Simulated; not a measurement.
Consider 1 ML Mn on Ru(0001), fcc site, 2 substrate layers, relaxed.

The cell holds 3 atoms: 2 Ru and 1 Mn. Its edges and angles: a = 2.706 Å, b = 2.706 Å, c = 18.248 Å, α = 90.0°, β = 90.0°, γ = 120.0°. Relaxed from a cell built as: pseudomorphic film on a typed substrate lattice, hard-sphere layer spacings, unrelaxed, 14 A of vacuum. Vacuum lies along c.

```
Ru Mn
1.0
     2.70580    0.00000    0.00000
    -1.35290    2.34329    0.00000
     0.00000    0.00000   18.24788
Ru Mn
2 1
Cartesian
  0.0000 0.0000 7.0153
  1.3529 0.7811 9.0771
  0.0000 1.5622 11.2964
```

Level of theory: PBE; plane-wave spin-polarised DFT, collinear, PAW, self-consistent single point; PAW set soft_1. Settings: cutoff 420 eV, 14×14×1 k-mesh, Fermi-Dirac occupations, smearing width 0.1 eV, initial order ferro +, supercell matrix ([1, 0, 0], [0, 1, 0], [0, 0, 1]), start orbitals atoms, PAW set soft 1, starting moments 0 0 3.5 μB. The run is spin-polarised. Functional: PBE.

**Question.** What does the calculation give for the site moment?

The site moments add up to 3.11 μB, near the cell's 3.30 μB; the rest lies between the atoms. Of the site moment by atom, the largest in size is 3.43 μB, on Mn3.

Site moment by atom:

| atom | site moment (μB) |
| --- | --- |
| Ru1 | -0.16 |
| Ru2 | -0.16 |
| Mn3 | 3.43 |

[Logs and program files are shortened in this print: banners, set-up blocks, solver, clock and traceback lines can be left out without a mark of their own.]

The run (SCF, PBE, spin-polarised, MnRu2, 3 atoms, k-mesh 14×14×1, cutoff 420 eV) took 5.4 s on 4 threads of Arm Neoverse V2, shared host.

[Logs are printed without paths, hosts, clocks, repeated set-up lines and the standing remarks that a program may print on its own settings, such as how far it seeks lower states.]

[Hosts, paths, dates, database ids (printed as entryN), source tags and the programs' standing remarks are cut or masked in the printed files.]

[Where a cell is said to come from a database of computed structures, the database is the Materials Project.]
